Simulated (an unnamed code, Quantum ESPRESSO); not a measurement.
# 2H-WSe2 on 2H-WS2, AA' stacking: the dipole at a withheld member of a series

How the rows were computed: Quantum ESPRESSO 7.5, PBE, GBRV ultrasoft. Cell and atoms are relaxed without a field with a D3(BJ) correction and then held. Sawtooth field with dipole correction, 17 Å of vacuum in the starting cell, Fermi-Dirac smearing of 0.002 Ry; bands along a path at each field. The series steps the field along the normal.

```
field along the normal  dipole (e Å)
                 0 V/Å         0.004
              0.05 V/Å         0.031
               0.1 V/Å         0.058
               0.2 V/Å         0.111
               0.3 V/Å         0.165
```

To predict: What is the dipole at 0.4 V/Å?

**Fit.** The rows at 0.2 V/Å and 0.3 V/Å give a slope of (0.165 − (0.111))/(0.3 − (0.2)) = 0.54, so a straight line gives 0.219 e Å. A parabola through these and the row at 0.1 V/Å gives 0.220 e Å.

What the calculation gave: 0.219 e Å. The line misses by 0.000 and the parabola by +0.001 e Å. Both misses are under 5 % of the step from the nearer row.

**Limits.** Ions are held; semilocal gaps are too small; in strong fields empty levels can belong to the vacuum; one stacking. The layers share one strained lattice. Members without a usable value, or on the other side of zero field or charge, are not listed.

Wall times in the study that this comes from, which may hold more runs than are used here (PBE, WSeS, 6 atoms), all on 4 MPI ranks of Arm Neoverse V2, shared host:

| program | run | k-mesh | cutoff | runs | wall time |
| --- | --- | --- | --- | --- | --- |
| Quantum ESPRESSO's pw.x | SCF | 12×12×1 | 40 Ry | 11 | 97 s to 3.2 min each |
| Quantum ESPRESSO's pp.x | post-processing | – | – | 11 | 1.1 to 1.2 s each |
| Quantum ESPRESSO's pw.x | bands at fixed density | – | 40 Ry | 11 | 41 to 45 s each |

Each time is that of one step. Some steps read the files of earlier runs, which need not all be listed here.

[Logs are printed without paths, hosts, clocks, repeated set-up lines and the standing remarks that a program may print on its own settings, such as how far it seeks lower states.]
